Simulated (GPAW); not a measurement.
# The basis that the transmission of a carbon nanotube (3, 3); one C replaced by S needs, part 2 of 2

How well does a carbon nanotube (3, 3); one C replaced by S conduct at low bias, and how far do basis and functional move the answer?

GPAW 26.7.0; GPAW LCAO, PAW setups; Landauer transmission from Green's functions with principal layers (ASE), zero bias.

So far, transmission at the Fermi level (one spin): step 2 (GPAW, szp, PBE, GPAW) 1.67; step 3 (basis sz(dzp), PBE, GPAW) 1.42; step 4 (revPBE) 1.67.

### 7. Basis sz(dzp), SCF mesh 1×1×6

A smaller basis is cheaper in every inversion. The SCF mesh sets the Fermi level of the repeated cell.

This step: GPAW LCAO, PAW setups; Landauer transmission from Green's functions with principal layers (ASE), zero bias (GPAW 26.7.0).

Input file run.py:

```python
import json
import numpy as np
from ase import Atoms
from ase.transport.calculators import TransportCalculator
from gpaw import GPAW, FermiDirac
from gpaw.lcao.tools import get_lcao_hamiltonian
from scipy.linalg import eigh

# The junction with lead layers at both ends, along the third cell vector
device = Atoms(
    ['C', 'C', 'C', 'C', 'C', 'C', 'C', 'C', 'C', 'C', 'C', 'C', 'C', 'C', 'C', 'C', 'C', 'C', 'C', 'C', 'C', 'C', 'C', 'C', 'C', 'C', 'C', 'C', 'C', 'C', 'C', 'C', 'C', 'C', 'C', 'C', 'C', 'C', 'C', 'C', 'C', 'C', 'C', 'C', 'C', 'C', 'C', 'C', 'C', 'C', 'C', 'C', 'C', 'C', 'C', 'C', 'C', 'C', 'C', 'C', 'C', 'C', 'C', 'C', 'C', 'C', 'C', 'C', 'S', 'C', 'C', 'C', 'C', 'C', 'C', 'C', 'C', 'C', 'C', 'C', 'C', 'C', 'C', 'C', 'C', 'C', 'C', 'C', 'C', 'C', 'C', 'C', 'C', 'C', 'C', 'C', 'C', 'C', 'C', 'C', 'C', 'C', 'C', 'C', 'C', 'C', 'C', 'C', 'C', 'C', 'C', 'C', 'C', 'C', 'C', 'C', 'C', 'C', 'C', 'C', 'C', 'C', 'C', 'C', 'C', 'C', 'C', 'C', 'C', 'C', 'C', 'C', 'C', 'C', 'C', 'C', 'C', 'C', 'C', 'C', 'C', 'C', 'C', 'C'],
    positions=[
        [4.12267, 6.72967, 0.61488],
        [5.01700, 7.79550, 0.61488],
        [5.01700, 4.27250, 0.61488],
        [6.38720, 4.03090, 0.61488],
        [7.59213, 7.34143, 0.61488],
        [8.06800, 6.03400, 0.61488],
        [4.00000, 6.03400, 1.84463],
        [4.47587, 4.72657, 1.84463],
        [5.68080, 8.03710, 1.84463],
        [7.05100, 7.79550, 1.84463],
        [7.05100, 4.27250, 1.84463],
        [7.94534, 5.33833, 1.84463],
        [4.12267, 6.72967, 3.07439],
        [5.01700, 7.79550, 3.07439],
        [5.01700, 4.27250, 3.07439],
        [6.38720, 4.03090, 3.07439],
        [7.59213, 7.34143, 3.07439],
        [8.06800, 6.03400, 3.07439],
        [4.00000, 6.03400, 4.30415],
        [4.47587, 4.72657, 4.30415],
        [5.68080, 8.03710, 4.30415],
        [7.05100, 7.79550, 4.30415],
        [7.05100, 4.27250, 4.30415],
        [7.94534, 5.33833, 4.30415],
        [4.12267, 6.72967, 5.53390],
        [5.01700, 7.79550, 5.53390],
        [5.01700, 4.27250, 5.53390],
        [6.38720, 4.03090, 5.53390],
        [7.59213, 7.34143, 5.53390],
        [8.06800, 6.03400, 5.53390],
[... 108 atom lines left out ...]
        [4.00000, 6.03400, 28.89927],
        [4.47587, 4.72657, 28.89927],
        [5.68080, 8.03710, 28.89927],
        [7.05100, 7.79550, 28.89927],
        [7.05100, 4.27250, 28.89927],
        [7.94534, 5.33833, 28.89927]],
    cell=[[12.068, 0.0, 0.0], [0.0, 12.068, 0.0], [0.0, 0.0, 29.51415]],
    pbc=True)

# One principal layer of the lead: the first 36 atoms of the device
lead = Atoms(
    ['C', 'C', 'C', 'C', 'C', 'C', 'C', 'C', 'C', 'C', 'C', 'C', 'C', 'C', 'C', 'C', 'C', 'C', 'C', 'C', 'C', 'C', 'C', 'C', 'C', 'C', 'C', 'C', 'C', 'C', 'C', 'C', 'C', 'C', 'C', 'C'],
    positions=[
        [4.12267, 6.72967, 0.61488],
        [5.01700, 7.79550, 0.61488],
        [5.01700, 4.27250, 0.61488],
        [6.38720, 4.03090, 0.61488],
        [7.59213, 7.34143, 0.61488],
        [8.06800, 6.03400, 0.61488],
        [4.00000, 6.03400, 1.84463],
        [4.47587, 4.72657, 1.84463],
        [5.68080, 8.03710, 1.84463],
        [7.05100, 7.79550, 1.84463],
        [7.05100, 4.27250, 1.84463],
        [7.94534, 5.33833, 1.84463],
        [4.12267, 6.72967, 3.07439],
        [5.01700, 7.79550, 3.07439],
        [5.01700, 4.27250, 3.07439],
        [6.38720, 4.03090, 3.07439],
        [7.59213, 7.34143, 3.07439],
        [8.06800, 6.03400, 3.07439],
        [4.00000, 6.03400, 4.30415],
        [4.47587, 4.72657, 4.30415],
        [5.68080, 8.03710, 4.30415],
        [7.05100, 7.79550, 4.30415],
        [7.05100, 4.27250, 4.30415],
        [7.94534, 5.33833, 4.30415],
        [4.12267, 6.72967, 5.53390],
        [5.01700, 7.79550, 5.53390],
        [5.01700, 4.27250, 5.53390],
        [6.38720, 4.03090, 5.53390],
        [7.59213, 7.34143, 5.53390],
        [8.06800, 6.03400, 5.53390],
        [4.00000, 6.03400, 6.76366],
        [4.47587, 4.72657, 6.76366],
        [5.68080, 8.03710, 6.76366],
        [7.05100, 7.79550, 6.76366],
        [7.05100, 4.27250, 6.76366],
        [7.94534, 5.33833, 6.76366]],
    cell=[[12.068, 0.0, 0.0], [0.0, 12.068, 0.0], [0.0, 0.0, 7.37854]],
    pbc=True)

settings = dict(mode='lcao', basis='sz(dzp)', xc='PBE', h=0.2,
                occupations=FermiDirac(0.1), maxiter=250,
                mixer=dict(beta=0.1, nmaxold=8, weight=100.0),
                convergence=dict(density=0.0001))
energies = np.arange(-3, 3 + 1e-9, 0.075)
eta = 0.0001
n1, n2 = 1, 1
# k and -k transmit alike, so half of the mesh across the current serves
mesh = [(i, j) for i in range(n1) for j in range(n2) if (i, j) <= (-i % n1, -j % n2)]
weights = np.array([1 if (i, j) == (-i % n1, -j % n2) else 2 for i, j in mesh]) / (n1 * n2)

# [... helper functions left out ...]
fermi_lead = ground_state(lead, (1, 1, 15), 'lead.txt')
fermi_device = ground_state(device, (1, 1, 6), 'device.txt')
# [... loop over the mesh left out, but for ...]
        # Shift the lead onto the potential of the device's first layer
        shift = ((H[:, 0, 0] - H0[:, 0, 0]) / S0[0, 0]).real.mean()
# [...]
kT = 8.617333e-5 * 200
bias = [0.1, 0.2, 0.5, 1.0, 1.5, 2.0]
# [... integrals and printing left out ...]
```

Started as:

```sh
$ OMP_NUM_THREADS=1 OPENBLAS_NUM_THREADS=1 python run.py
```

The log of the run:

```text
basis functions: device 576, principal layer 144
Fermi level: lead -3.6555 eV, device -3.5147 eV; lead shifted by -0.0062 eV
largest coupling past the next layer 3.36e-15 eV, largest misfit of the first layer 0.043 eV
  E-E_F (eV)   T (one spin)  [channel counts left out]
    -3.000    3.7287e+00
    -2.925    3.6547e+00
    -2.850    3.5692e+00
    -2.775    3.4692e+00
    -2.700    3.3469e+00
    -2.625    3.1922e+00
    -2.550    2.9872e+00
    -2.475    2.7041e+00
    -2.400    2.3061e+00
    -2.325    1.7698e+00
    -2.250    1.1412e+00
    -2.175    9.9893e-01
    -2.100    9.9895e-01
    -2.025    9.9886e-01
    -1.950    9.9867e-01
    -1.875    9.9839e-01
[...]
2.475    4.1739e+00
     2.550    4.1168e+00
     2.625    4.0544e+00
     2.700    3.9881e+00
     2.775    3.9200e+00
     2.850    3.8520e+00
     2.925    3.7856e+00
     3.000    3.7214e+00
conductance at 200 K: 1.4088 G0 a cell; thermopower 6.063 uV/K
current from the zero-bias T(E) at 0.1 V: 10.895 uA
current from the zero-bias T(E) at 0.2 V: 21.691 uA
current from the zero-bias T(E) at 0.5 V: 52.822 uA
current from the zero-bias T(E) at 1.0 V: 98.574 uA
current from the zero-bias T(E) at 1.5 V: 137.18 uA
current from the zero-bias T(E) at 2.0 V: 193.06 uA
```

Wall time 5.3 min (1 thread of Arm Neoverse V1, shared host); peak memory 1.8 GiB.

Numbers from this step:

```
conductance                                    : 1.409 G₀
thermopower                                    : 6.063 μV/K
largest coupling past the next principal layer : 3.36e-15 eV
largest misfit of the first principal layer    : 0.04277 eV
shift that aligns the lead                     : -0.006211 eV
basis functions of the junction                : 576
basis functions of a principal layer           : 144
transmission at the Fermi level (one spin)     : 1.415
```

One spin. Transmission, zone mean against energy, zero at the Fermi level:

energy (eV), transmission, zone mean and a bar:
```
  -3.0000       3.73 #########################
  -2.7750       3.47 ########################
  -2.4750       2.70 ##################
  -2.2500       1.14 #######
  -2.0250       1.00 ######
  -1.7250       1.00 ######
  -1.5000       1.00 ######
  -1.2750       1.73 ###########
  -0.9750       1.82 ############
  -0.7500       1.84 ############
  -0.5250       1.82 ############
  -0.2250       1.69 ###########
   0.0000       1.42 #########
   0.2250       0.93 #####
   0.5250       0.22 
   0.7500       0.58 ###
   0.9000       1.20 #######
   0.9750       1.20 #######
   1.2750       3.22 ######################
   1.5000       4.03 ############################
   1.7250       4.27 #############################
   1.9500       4.36 ##############################
   2.0250       4.35 ##############################
   2.2500       4.30 ##############################
   2.4750       4.17 #############################
   2.7750       3.92 ###########################
   3.0000       3.72 #########################
```

Not self-consistent under bias; the bias window is split evenly. Table of current through one cell, from the zero-bias transmission by bias:

| bias (V) | current through one cell, from the zero-bias transmission (μA) |
| --- | --- |
| 0.100 | 10.9 |
| 0.200 | 21.7 |
| 0.500 | 52.8 |
| 1.000 | 98.6 |
| 1.500 | 137 |
| 2.000 | 193 |

Table of transmission of the three most open eigenchannels by energy, zero at the Fermi level:

| energy (eV) | channel 1 | channel 2 | channel 3 |
| --- | --- | --- | --- |
| -3.00 | 0.996 | 0.982 | 0.939 |
| -2.85 | 0.997 | 0.968 | 0.923 |
| -2.70 | 0.998 | 0.930 | 0.885 |
| -2.55 | 0.999 | 0.832 | 0.788 |
| -2.33 | 0.999 | 0.350 | 0.317 |
| -2.17 | 0.999 | 1.1e-9 | 9.4e-10 |
| -2.02 | 0.999 | 5.1e-12 | 3.9e-12 |
| -1.88 | 0.998 | 0 | 0 |
| -1.73 | 0.998 | 3.4e-12 | 0 |
| -1.57 | 0.996 | 0 | 0 |
| -1.35 | 0.993 | 2.6e-8 | 0 |
| -1.20 | 0.989 | 0.774 | 0 |
| -1.05 | 0.983 | 0.825 | 0 |
| -0.90 | 0.974 | 0.861 | 0 |
| -0.75 | 0.959 | 0.885 | 0 |
| -0.60 | 0.935 | 0.900 | 0 |
| -0.38 | 0.912 | 0.864 | 0 |
| -0.23 | 0.907 | 0.780 | 0 |
| -0.07 | 0.893 | 0.636 | 0 |
| 0.00 | 0.873 | 0.542 | 0 |
| 0.07 | 0.860 | 0.408 | 0 |
| 0.23 | 0.787 | 0.143 | 0 |
| 0.38 | 0.604 | 0.00751 | 3.3e-12 |
| 0.60 | 0.0368 | 0.00167 | 6.8e-10 |
| 0.75 | 0.502 | 0.0812 | 1.6e-11 |
| 0.90 | 0.997 | 0.207 | 3.9e-11 |
| 1.05 | 0.977 | 0.160 | 5.1e-9 |
| 1.20 | 0.998 | 0.517 | 0.461 |
| 1.35 | 0.998 | 0.905 | 0.875 |
| 1.57 | 0.998 | 0.956 | 0.952 |
| 1.73 | 0.998 | 0.968 | 0.963 |
| 1.88 | 0.998 | 0.977 | 0.965 |
| 2.02 | 0.997 | 0.984 | 0.961 |
| 2.17 | 0.997 | 0.987 | 0.953 |
| 2.33 | 0.997 | 0.989 | 0.961 |
| 2.55 | 0.996 | 0.991 | 0.971 |
| 2.70 | 0.996 | 0.992 | 0.975 |
| 2.85 | 0.994 | 0.993 | 0.978 |
| 3.00 | 0.994 | 0.992 | 0.979 |

The conductance, 1.41 G₀, lies 16 % below that of the szp run.

### 8. What came out

```
conductance                                        : 1.68 G₀
transmission at the Fermi level, mean of the spins : 1.67
thermopower                                        : 2.33 μV/K
```

In words: In the szp basis the junction conducts 1.68 G₀ at 200 K, with T = 1.67 a spin at the Fermi level; no smaller basis tried comes within 10 % of that conductance. At the Fermi level two eigenchannels carry the current (1.00 and 0.68). Measured against the first run (szp), the nearest curve is that of szp-revPBE (r.m.s. 0.031) and the farthest that of sz (0.73). Over the compared runs wall time goes from 258 s (sz) to 1309 s (szp-revPBE), on a shared host. The geometry was built from estimated bond lengths and not relaxed, so the numbers describe this model structure. The currents use the zero-bias T(E) throughout, which holds only while the bias is small against the distance to the nearest feature. The energy step is wider than the thermal energy, so the conductance and thermopower rest on interpolation of T(E).

[Logs are printed without paths, hosts, clocks, repeated set-up lines and the standing remarks that a program may print on its own settings, such as how far it seeks lower states.]

[Hosts, paths, dates, database ids (printed as entryN), source tags and the programs' standing remarks are cut or masked in the printed files.]
